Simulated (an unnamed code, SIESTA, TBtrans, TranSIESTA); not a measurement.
# Green-function transport: two Au(111) faces with their outer planes 3.9 Å apart, part 2 of 4

A study of how the conductance of two Au(111) faces with their outer planes 3.9 Å apart changes with the level of theory. The current runs along the third cell vector; the first and last atoms are layers of the leads.

SIESTA 5.4.2, TranSIESTA 5.4.2, TBtrans 5.4.2 and the unnamed code; PBE, numerical atomic orbitals (DZP), PseudoDojo norm-conserving files converted to PSML; other levels are named step by step (the session's first sound run).

So far. Step 2 (Bulk run of the lead): SIESTA lists orbital radii in bohr. The longest on the lead's atoms, 6.13 bohr, is 3.24 Å, so two such orbitals overlap up to 6.49 Å; the nearest atoms of layers two apart are 9.78 Å apart. The projectors of the pseudopotentials let the Hamiltonian reach a little farther than the overlap. Step 3 (Self-consistent junction, 0 V, case PBE, DZP): The open region is not held to a fixed charge; it ends 4.5e-4 electron under neutrality, which is small.

**4. T(E) at 0 V, case PBE, DZP**

This step: PBE, numerical atomic orbitals (DZP), PseudoDojo norm-conserving files converted to PSML; open system by non-equilibrium Green functions (TBtrans 5.4.2).

With the Hamiltonian fixed, the transmission follows on an energy grid along the real axis; no further self-consistency is needed.

File TBT.fdf:

```
TS.Voltage 0 eV
%block TBT.k
  18 0 0 0.0
  0 18 0 0.0
  0 0 1 0.0
%endblock TBT.k
%block TBT.Contour.line
  from -1.02 eV to 1.02 eV
  delta 0.04 eV
  method mid-rule
%endblock TBT.Contour.line
TBT.T.Bulk true
TBT.DOS.Gf true
TBT.T.Eig 0
TBT.Elecs.Eta 0.0001 eV
%include DEV.fdf
```

The run is started by

```
> OMP_NUM_THREADS=1 mpirun -n 4 tbtrans TBT.fdf > dzp.tbt0.out
```

Numbers of over 12 decimals in the logs are rounded to 6 here.

Log:

```text
[set-up: chosen lines alone; mixer, timer, moment and ruler lines and repeats of a warning are left out throughout]
                           *  WELCOME TO TBtrans  *
reinit: Reading from file TBT.fdf
reinit: System Label: DEV
tbt: Number of transport k-points = 164
tbt: Electronic temperature (reference)             =  300.0000 K
tbt: No applied bias
tbt:           >> Electrodes <<
tbt: >> Left
tbt:   Chemical shift                               =    0.000000 eV
tbt:   Electronic temperature                       =  300.000000 K
tbt:   Electrode self-energy imaginary Eta          =  0.1000E-03 eV
tbt: >> Right
tbt:   Chemical shift                               =    0.000000 eV
tbt:   Electronic temperature                       =  300.000000 K
tbt:   Electrode self-energy imaginary Eta          =  0.1000E-03 eV
ts:              >> TBtrans contour <<
 Left principal cell is perfect!
 Right principal cell is perfect!
Region (6): [A]-device
  [ 4 -- 9 ]
  [ 1 -- 3 ]
  [ 4 -- 5 ]
  [ 10 -- 12 ]
  [ 8 -- 9 ]
Region (5): [TRI] device region
tbt: Estimated file size of DEV.TBT.nc: 7.379 MB
[...]
Currents (ensure entire Fermi function window):
Left -> Right, V [V] / I [A]:  0.00000     V /  0.00000     A
Left -> Right, V [V] / P [W]:  0.00000     V /  0.00000     W
```

Numbers from this step:

```yaml
transmission_at_the_fermi_level: 0.2514
open_channels_of_the_lead: 0.8053
conductance: 0.2515 G₀
conductance_per_area: 2.59e14 S/m²
thermopower: -2.216 μV/K
```

One spin. Transmission against energy, zero at the Fermi level:

```csv
energy (eV),transmission
-1.000,0.201
-0.920,0.203
-0.880,0.206
-0.800,0.211
-0.720,0.217
-0.640,0.222
-0.600,0.224
-0.520,0.230
-0.440,0.235
-0.360,0.241
-0.320,0.244
-0.240,0.249
-0.200,0.251
-0.160,0.247
-0.120,0.242
-0.040,0.248
0.000,0.251
0.040,0.255
0.120,0.261
0.160,0.264
0.240,0.271
0.320,0.277
0.360,0.281
0.440,0.286
0.520,0.274
0.600,0.280
0.640,0.283
0.680,0.285
0.720,0.271
0.800,0.278
0.880,0.285
0.920,0.289
1.000,0.296
```

At the mean Fermi level; k in fractions of b1, b2. Transmission by k, the first 40 of 164 rows:

```csv
k1,k2,weight,t
-0.4444,-8.26e-18,0.006173,0.1477
-0.3889,-1.18e-17,0.006173,0.2749
-0.3333,-2.20e-17,0.006173,0.2979
-0.2778,1.34e-17,0.006173,0.344
-0.2222,-4.13e-18,0.006173,0.4257
-0.1667,-1.10e-17,0.006173,0.5554
-0.1111,-2.07e-18,0.006173,0.7555
-0.05556,-1.03e-18,0.006173,4.16e-8
0,0,0.003086,2.07e-9
0.5,1.20e-17,0.003086,0.08525
-0.4444,0.05556,0.006173,0.07284
-0.3889,0.05556,0.006173,0.2419
-0.3333,0.05556,0.006173,0.2879
-0.2778,0.05556,0.006173,0.3161
-0.2222,0.05556,0.006173,0.3736
-0.1667,0.05556,0.006173,0.4697
-0.1111,0.05556,0.006173,0.6166
-0.05556,0.05556,0.006173,0.8225
0,0.05556,0.006173,4.16e-8
0.05556,0.05556,0.006173,4.16e-8
0.1111,0.05556,0.006173,0.8225
0.1667,0.05556,0.006173,0.6166
0.2222,0.05556,0.006173,0.4697
0.2778,0.05556,0.006173,0.3736
0.3333,0.05556,0.006173,0.3161
0.3889,0.05556,0.006173,0.2879
0.4444,0.05556,0.006173,0.2419
0.5,0.05556,0.006173,0.07283
-0.4444,0.1111,0.006173,7.86e-13
-0.3889,0.1111,0.006173,0.04478
-0.3333,0.1111,0.006173,0.2661
-0.2778,0.1111,0.006173,0.3026
-0.2222,0.1111,0.006173,0.3314
-0.1667,0.1111,0.006173,0.3921
-0.1111,0.1111,0.006173,0.4872
-0.05556,0.1111,0.006173,0.6166
0,0.1111,0.006173,0.7555
0.05556,0.1111,0.006173,0.8225
0.1111,0.1111,0.006173,0.7555
0.1667,0.1111,0.006173,0.6166
```

Mulliken DOS an atom, one spin over height of the atomic layer and energy from the Fermi level.

Ten even steps from '_' (0.087 states/eV) to '@' (0.253 states/eV), each cell a mean:
```
============
++========++
**========**
**--====--**
==::====::==
::..----..::
....====....
....====....
..::====::..
..--====--..
::==++++==::
==++++++++==
##**++++**##
@@++====++@@
++::----::++
..__::::__..
____----____
____----____
....====....
..::++++::..
::++****++::
%%@@****@@%%
```
Columns: height of the atomic layer (Å) from 8.43 to 22.0 (not evenly spaced); rows upwards: energy from the Fermi level (eV) from -1 to 1.

One spin. Table of open channels of the lead by energy, zero at the Fermi level:

energy (eV), open channels of the lead and a bar from the least value:
```
   -1.000      0.669 
   -0.920      0.669 
   -0.880      0.670 
   -0.800      0.670 
   -0.720      0.670 
   -0.640      0.670 
   -0.600      0.676 #
   -0.520      0.676 #
   -0.440      0.713 ######
   -0.360      0.750 ###########
   -0.320      0.803 ###################
   -0.240      0.824 ######################
   -0.160      0.824 ######################
   -0.120      0.805 ###################
   -0.040      0.805 ###################
    0.000      0.805 ###################
    0.040      0.805 ###################
    0.120      0.805 ###################
    0.160      0.805 ###################
    0.240      0.805 ###################
    0.320      0.805 ###################
    0.360      0.805 ###################
    0.440      0.805 ###################
    0.520      0.805 ###################
    0.600      0.861 ###########################
    0.640      0.861 ###########################
    0.720      0.879 ##############################
    0.800      0.879 ##############################
    0.880      0.879 ##############################
    0.920      0.879 ##############################
    1.000      0.879 ##############################
```

One spin; device region. Table of density of states, device by energy, zero at the Fermi level; read off at these points:

```csv
energy (eV),"density of states, device (states/eV)"
-1.000,1.47
-0.920,1.09
-0.800,0.855
-0.720,0.770
-0.600,0.670
-0.520,0.642
-0.440,0.661
-0.320,0.839
-0.240,1.21
-0.200,1.22
-0.160,1.22
-0.040,1.00
0.000,0.957
0.040,0.917
0.160,0.825
0.240,0.788
0.320,0.767
0.440,0.775
0.520,0.751
0.600,0.898
0.720,1.02
0.800,1.04
0.920,0.985
1.000,0.940
```

The conductance is 0.251 G0. The thermopower is negative, since T(E) rises through the Fermi level. By hand: With G0 = 2e²/h = 77.48 µS, G = 0.251 × 77.48 µS = 19.5 µS, a resistance of 51.3 kΩ a cell. Mott's formula S = −(π²k²T/3e) d ln T/dE has the factor 7.33 µV/K × eV at 300 K; T(−0.05 eV) = 0.2474 and T(+0.05 eV) = 0.2554 give a slope of 0.317 per eV and S ≈ -2.32 µV/K, against -2.22 from the full integral. Per area that is a resistance of 0.00386 Ω µm², or 2.66 fΩ m² once the contact resistance of the lead's 0.8054 channels (thermal mean) is taken off.

**5. The same cell by plane waves**

This step: PBE, plane waves with PAW; transmission by layers (unnamed code).

Plane waves have no basis tied to the atoms, so this run checks the orbital bases from outside. It uses PAW potentials and a periodic cell whose end atoms stand for the leads. Level: PBE, plane waves with PAW; transmission by layers.

File input.yaml:

```yaml
crystal:
  lattice:
    - [2.9486352775, 0.0, 0.0]
    - [1.4743176388, 2.5535930569, 0.0]
    - [0.0, 0.0, 30.3830568477]
  atoms:
    - { symbol: Au, position: [0.0, 0.0, 0.0396199539] }
    - { symbol: Au, position: [0.333333333, 0.333333333, 0.1188598617] }
    - { symbol: Au, position: [0.666666667, 0.666666667, 0.1980997694] }
    - { symbol: Au, position: [0.0, 0.0, 0.2773396772] }
    - { symbol: Au, position: [0.333333333, 0.333333333, 0.356579585] }
    - { symbol: Au, position: [0.666666667, 0.666666667, 0.4358194928] }
    - { symbol: Au, position: [0.0, 0.0, 0.5641805072] }
    - { symbol: Au, position: [0.333333333, 0.333333333, 0.643420415] }
    - { symbol: Au, position: [0.666666667, 0.666666667, 0.7226603228] }
    - { symbol: Au, position: [0.0, 0.0, 0.8019002306] }
    - { symbol: Au, position: [0.333333333, 0.333333333, 0.8811401383] }
    - { symbol: Au, position: [0.666666667, 0.666666667, 0.9603800461] }
kpoints:
  mp_grid: { grid: [10, 10, 1] }
hamiltonian:
  xc: pbe
scf:
  occupations: { method: fermi_dirac, width: 0.05 }
output:
  transmission: { leads: [[0, 3]], e_range: [-1.0, 1.0], de: 0.04, kmesh: [18, 18] }
  write_potential: true
  write_density: true
  volumetric_format: npy
```

The run is started by

```
> dft run input.yaml --threads 4 --pin off --max-ram 8192MiB --backend cpu --events-out ev --progress --plain --runs-dir out
```

Log:

```text
Engine: dft, aarch64-unknown-linux-gnu
Pseudopotentials: kind: paw
Pseudopotential: Au, paw, valence charge 19, recommended cutoff 420 eV (normal), Au.paw
Functional definition: PBE
  parameter kappa = 0.804
  parameter beta = 0.066725
  exchange = pbe_x(kappa = kappa, mu = beta*pi^2/3)
  correlation = pbe_c(beta = beta)
Crystal: 12 atoms, lattice volume = 228.773 Å³
Basis set: ecut = 420 eV, 4397 PW (Γ)
Bands: 137, of which v1, the nominal top of the filled ones, is band 114 counted from 1 (113 counted from 0)
Symmetry: 12 space group operations
Space group: P-3m1 (ITA 164), of the structure as read, at distance tolerance 6.1e-5 Å
k-points: 14 of 100
Non-local potential: Au, projectors of the file, l = 0: 3, l = 1: 2, l = 2: 2, l = 3: 1
PAW form: soft (Blöchl's): semilocal exchange-correlation on the pseudo side does not see the compensation charge
PAW one-centre angular grid: Au, 590 points (default); XC on 64 Gauss nodes
Initial density: superposition of atomic densities (neutral atoms: chi_scale 0, normalization atom), corrected by the library's trained network
Initial wavefunctions: pseudopotential atomic-orbital guess
Functional: x = pbe(κ = 0.804, μ = 0.219515), c = pbe(β = 0.066725)
SCF iter   1: F=—  HF=-157791.296792 eV  |F-HF|=—  |Δ(HF+E_count)|=         —  Δρ=3.59e-3  dr2=2.37e0  ethr=1.77e-3  ⟨swp⟩=5.0  Hψ=5885  notcnv=0  defer=144
preconditioner: auto → LDOS  [metal: Δε(μ)=0.050 eV  Ē_g=10.030 eV  σ=0.050 eV  W_gap=0.24  n_scr=92 (ndim 8)  ℏωp=28.2 eV  f_vac=0.035  D(μ)=4.81/eV (n_scr^D=18)  β→1.0]
SCF iter   2: F=—  HF=-157791.277249 eV  |F-HF|=—  |Δ(HF+E_count)|=   1.95e-2  Δρ=1.96e-3  dr2=3.54e-2  ethr=1.04e-3  ⟨swp⟩=1.1  Hψ=2213  notcnv=0  defer=167
SCF iter   3: F=—  HF=-157791.273467 eV  |F-HF|=—  |Δ(HF+E_count)|=   3.78e-3  Δρ=9.19e-4  dr2=6.65e-3  ethr=1.55e-5  ⟨swp⟩=2.0  Hψ=2828  notcnv=0  defer=182
SCF iter   4: F=—  HF=-157791.272275 eV  |F-HF|=—  |Δ(HF+E_count)|=   1.19e-3  Δρ=1.94e-4  dr2=2.87e-4  ethr=2.92e-6  ⟨swp⟩=2.0  Hψ=2677  notcnv=0  defer=182
SCF iter   5: F=—  HF=-157791.272246 eV  |F-HF|=—  |Δ(HF+E_count)|=   2.94e-5  Δρ=7.29e-5  dr2=4.38e-5  ethr=1.26e-7  ⟨swp⟩=2.0  Hψ=2594  notcnv=0  defer=182
SCF iter   6: F=—  HF=-157791.272678 eV  |F-HF|=—  |Δ(HF+E_count)|=   4.32e-4  Δρ=2.37e-5  dr2=5.88e-6  ethr=1.92e-8  ⟨swp⟩=2.0  Hψ=2655  notcnv=0  defer=177
SCF iter   7: F=—  HF=-157791.272677 eV  |F-HF|=—  |Δ(HF+E_count)|=   6.60e-7  Δρ=6.23e-6  dr2=3.98e-7  ethr=2.58e-9  ⟨swp⟩=2.0  Hψ=2536  notcnv=0  defer=177
SCF iter   8: F=-157791.272677 eV  HF=-157791.272677 eV  |F-HF|=1.53e-8  |Δ(HF+E_count)|=   1.24e-8  Δρ=1.90e-6  dr2=1.96e-8  ethr=4.39e-11  ⟨swp⟩=9.4  Hψ=7040  notcnv=0
SCF 1 converged in 8 iterations: F = -157791.272677 eV  dr2 = 1.96e-8
  greatest PAW one-centre occupation: 1.000 electrons in one spin orbital (limit 2), on the Au atom at site 9 (counted from 0), in its partial waves of l = 0
transmission: 185 of 1850 steps passed
transmission: 370 of 1850 steps passed
[...]
transmission: 1850 of 1850 steps passed
SCF converged after 8 iterations
Free energy (F): -157791.272677 eV
Harris-Foulkes:  -157791.272677 eV  (|F-HF|=1.53e-8)
Internal energy: -157791.234496 eV  (E = F + TS)
E sigma→0 (E₀):  -157791.253586 eV
Entropy (-TS):   -0.038181 eV (-3.182 meV/atom)
Fermi energy:    17.771198 eV
--- Per-component energies (eV) ---
  E_band       = -3059.826691
  E_kinetic    = 7246.080482
  E_local      = -29974.568724  (includes V_loc(G=0)·N_el)
  E_nonlocal   = 893.465679
  E_hartree    = 13204.464594
  E_xc         = -2729.036006
  E_vxc        = -3292.974026  (∫ρ·V_xc dr)
  E_paw        = -116481.769490  (= ΣΔE_a)
  E_vpaw       = -4340.769028  (= ΣTr[D̂ρ^β])
  E_aug_tail   = 0.016569  (compensation charges beyond the density's cutoff)
  E_ewald      = -29949.887601
  E_smearing   = -0.038181  (= −TS)
  E_closure    = 0.000000  (closes the sum)
  Σ components = -157791.272677   (vs F -157791.272677, Δ=0.00e0)
--- Band table (eV; the first three rows and the last of 14) ---
  k-point 0: bands = [... 110 lower, 15.5027, 15.6083, 15.6715, 15.6715, 15.7857, 15.7857, 15.8450, 15.8450, ... 19 higher]
  k-point 1: bands = [... 110 lower, 15.4716, 15.5197, 15.6619, 15.6790, 15.8058, 15.8607, 16.0377, 16.7645, ... 19 higher]
  k-point 2: bands = [... 110 lower, 15.5357, 15.7114, 15.8357, 15.9035, 15.9330, 16.3152, 16.8852, 17.7771, ... 19 higher]
  k-point 13: bands = [... 110 lower, 19.3747, 19.7503, 20.0554, 20.6206, 20.7748, 20.7904, 20.8409, 20.9908, ... 19 higher]
--- Transmission ---
  basis      : 61 plane waves across, 50 finite elements along
  points     : 37, standing for a mesh of 18 x 18
  energies   : 51 from -1.000000 to 1.000000 eV about the Fermi level, 0.040000 eV apart; the leads are filled to 0.000000 eV, and channels, transmission and decay are at 0.000000 eV
  crystal 0  : Au3, at the sites [0, 3], period 7.2227 Å, over 28.89 Å; its Hamiltonian steps by up to 713.6 meV: too much for a lead, lay more layers or, if its atoms are ordered, name the step of that order
    offset         : up to 0.0000 Å between an atom of the period and one for which it stands
    channels       : 8.055556e-1 a spin
    conductance    : none, the energies end too early or step too widely for 300 K: set another output.transmission.e_range or a lower de, or, where they end at an eighth of basis.ecutwfc, a higher one
    slowest decay  : 0.0665 /Å at (0.0556, 0.0000)
  junction   : crystal 0 to crystal 0, 0.70 to 23.86 Å
    transmission   : 2.347848e-1 a spin
    conductance    : none, the energies end too early or step too widely for 300 K: set another output.transmission.e_range or a lower de, or, where they end at an eighth of basis.ecutwfc, a higher one
```

Wall time 52 s (4 threads); peak memory 0.94 GiB; 2.5 min of CPU time.

Numbers from this step:

| Item | Value |
| --- | --- |
| free energy | -157791.2727 eV |
| transmission at the Fermi level | 0.2348 |

One spin. Transmission against energy, zero at the Fermi level:

```csv
energy (eV),transmission
-1.000,0.189
-0.960,0.191
-0.880,0.192
-0.840,0.194
-0.800,0.197
-0.720,0.201
-0.680,0.203
-0.640,0.206
-0.560,0.212
-0.520,0.216
-0.440,0.220
-0.400,0.223
-0.360,0.225
-0.280,0.229
-0.240,0.230
-0.200,0.219
-0.120,0.225
-0.080,0.229
-0.040,0.231
0.000,0.235
0.040,0.238
0.080,0.240
0.120,0.243
0.200,0.252
0.240,0.252
0.280,0.255
0.360,0.259
0.400,0.264
0.440,0.248
0.520,0.255
0.560,0.257
0.640,0.262
0.680,0.247
0.720,0.250
0.800,0.257
0.840,0.260
0.880,0.264
0.960,0.270
1.000,0.274
```

One spin. Table of open channels of the lead by energy, zero at the Fermi level:

energy (eV), open channels of the lead and a bar from the least value:
```
   -1.000      0.670 
   -0.920      0.670 
   -0.800      0.670 
   -0.720      0.670 
   -0.600      0.676 #
   -0.520      0.713 ######
   -0.440      0.713 ######
   -0.320      0.824 ######################
   -0.240      0.824 ######################
   -0.160      0.806 ###################
   -0.040      0.806 ###################
    0.000      0.806 ###################
    0.040      0.806 ###################
    0.160      0.806 ###################
    0.240      0.806 ###################
    0.320      0.806 ###################
    0.440      0.806 ###################
    0.520      0.824 ######################
    0.600      0.861 ###########################
    0.720      0.880 ##############################
    0.800      0.880 ##############################
    0.920      0.880 ##############################
    1.000      0.880 ##############################
```

The transmission at the Fermi level is 0.235.

At the Fermi level the transmission is 0.235.

**6. The junction at zero bias, case basis TZP, energy shift 0.002 Ry**

This step: PBE, numerical atomic orbitals (TZP), PseudoDojo norm-conserving files converted to PSML; open system by non-equilibrium Green functions (TranSIESTA 5.4.2).

Changed here: basis TZP, energy shift 0.002 Ry. A smaller basis is cheaper as a rule and a larger one more complete; the conductance shows what that is worth. The electrode was run again at this level first.

File DEV.fdf:

```
SystemLabel DEV
NumberOfAtoms 12
NumberOfSpecies 1
%block ChemicalSpeciesLabel
  1 79 Au
%endblock ChemicalSpeciesLabel
LatticeConstant 1.0 Ang
%block LatticeVectors
  2.948635 0.000000 0.000000
  1.474318 2.553593 0.000000
  0.000000 0.000000 30.383057
%endblock LatticeVectors
AtomicCoordinatesFormat Ang
%block AtomicCoordinatesAndAtomicSpecies
  0.000000 0.000000 1.203775 1
  1.474318 0.851198 3.611326 1
  2.948635 1.702395 6.018877 1
  0.000000 0.000000 8.426427 1
  1.474318 0.851198 10.833978 1
  2.948635 1.702395 13.241528 1
  0.000000 0.000000 17.141528 1
  1.474318 0.851198 19.549079 1
  2.948635 1.702395 21.956630 1
  0.000000 0.000000 24.364180 1
  1.474318 0.851198 26.771731 1
  2.948635 1.702395 29.179282 1
%endblock AtomicCoordinatesAndAtomicSpecies
XC.Functional GGA
XC.Authors PBE
PAO.BasisSize TZP
PAO.EnergyShift 0.002 Ry
PAO.SplitNorm 0.15
Mesh.Cutoff 300 Ry
ElectronicTemperature 300 K
Spin non-polarized
MaxSCFIterations 200
SCF.MustConverge true
SCF.DM.Tolerance 0.002
SCF.H.Tolerance 0.03 eV
TS.SCF.DM.Tolerance 0.0001
TS.SCF.H.Tolerance 2.205e-04 Ry
SCF.Mixer.Method Pulay
SCF.Mixer.Weight 0.05
SCF.Mixer.History 10
WriteMullikenPop 1
%block kgrid.MonkhorstPack
  10 0 0 0.0
  0 10 0 0.0
  0 0 2 0.0
%endblock kgrid.MonkhorstPack
%block TS.Elecs
  Left
  Right
%endblock TS.Elecs
%block TS.Elec.Left
  HS ELEC.TSHS
  DM-init bulk
  chemical-potential Left
  semi-inf-direction -A3
  electrode-position 1
  bulk true
  Eta 0.0001 eV
  Out-of-core true
  tbt.Out-of-core false
%endblock TS.Elec.Left
%block TS.Elec.Right
  HS ELEC.TSHS
  DM-init bulk
  chemical-potential Right
  semi-inf-direction +A3
  electrode-position end -1
  bulk true
  Eta 0.0001 eV
  Out-of-core true
  tbt.Out-of-core false
%endblock TS.Elec.Right
%block TS.ChemPots
  Left
  Right
%endblock TS.ChemPots
%block TS.ChemPot.Left
  mu V/2
  contour.eq
    begin
      C-Left
      T-Left
    end
%endblock TS.ChemPot.Left
%block TS.Contour.C-Left
  part circle
  from -130.0 eV + V/2 to -10 kT + V/2
  points 40
  method g-legendre
%endblock TS.Contour.C-Left
%block TS.Contour.T-Left
  part tail
  from prev to inf
  points 10
  method g-fermi
%endblock TS.Contour.T-Left
%block TS.ChemPot.Right
  mu -V/2
  contour.eq
    begin
      C-Right
      T-Right
    end
%endblock TS.ChemPot.Right
%block TS.Contour.C-Right
  part circle
  from -130.0 eV - V/2 to -10 kT - V/2
  points 40
  method g-legendre
%endblock TS.Contour.C-Right
%block TS.Contour.T-Right
  part tail
  from prev to inf
  points 10
  method g-fermi
%endblock TS.Contour.T-Right
TS.Elecs.Neglect.Principal true
TS.Contours.Eq.Pole 2.5 eV
%block TS.Contours.nEq
  neq
%endblock TS.Contours.nEq
%block TS.Contour.nEq.neq
  part line
  from -|V|/2 - 5 kT to |V|/2 + 5 kT
  delta 0.02 eV
  method mid-rule
%endblock TS.Contour.nEq.neq
Diag.ParallelOverK true
SaveElectrostaticPotential true
DM.UseSaveDM true
SolutionMethod transiesta
TS.Voltage 0 eV
TS.SCF.dQ.Converge false
TS.Contours.nEq.Eta 0.005 eV
```

The run is started by

```
> OMP_NUM_THREADS=1 mpirun -n 4 siesta DEV.fdf > long.scf0.out
```

Log:

```text
[...]
initatomlists: Number of atoms, orbitals, and projectors:     12   300   300
siesta: k-grid: Number of k-points = 116
ts: Voltage                                         =    0.0000 Volts
Attempting to read DM, EDM from TSDE file... Failed...
Attempting to read DM from file... Failed...
InitMesh: MESH = 30 x 30 x 320 = 288000
[...]
iscf     Eharris(eV)        E_KS(eV)     FreeEng(eV)     dDmax    Ef(eV) dHmax(eV)
[...]
ts-scf:   15   -55725.864404   -55725.858720   -55725.858720  0.000525 -3.824816  0.003154
[...]
ts-scf:   17   -55725.856094   -55725.858001   -55725.858001  0.000193 -3.824816  0.000822
ts-q:   113.887    56.901     0.106    56.901     0.106 -0.342E-03
ts-scf:   18   -55725.855011   -55725.856500   -55725.856500  0.000059 -3.824816  0.000224
[...]
SCF Convergence by DM+H criterion
max |DM_out - DM_in|         :     0.0000591447
max |H_out - H_in|      (eV) :     0.0002239658
     Q(TS) - Q(dev)          :    -0.0003424453
SCF cycle converged after 18 iterations
Total charge                  [Q]  :    227.99966
Excess charge                [dQ]  : -3.42445E-04
siesta:         Total =  -48387.343567
siesta:         Fermi =      -3.824816
Job completed
```

The open region is not held to a fixed charge; it ends 3.4e-4 electron under neutrality, which is small.

(Continued in part 3 of 4.)

[Logs are printed without paths, hosts, clocks, repeated set-up lines and the standing remarks that a program may print on its own settings, such as how far it seeks lower states.]

[Hosts, paths, dates, database ids (printed as entryN), source tags and the programs' standing remarks are cut or masked in the printed files.]

[The hand estimate by Mott's formula is printed only where it lies within 25 % of the full integral.]
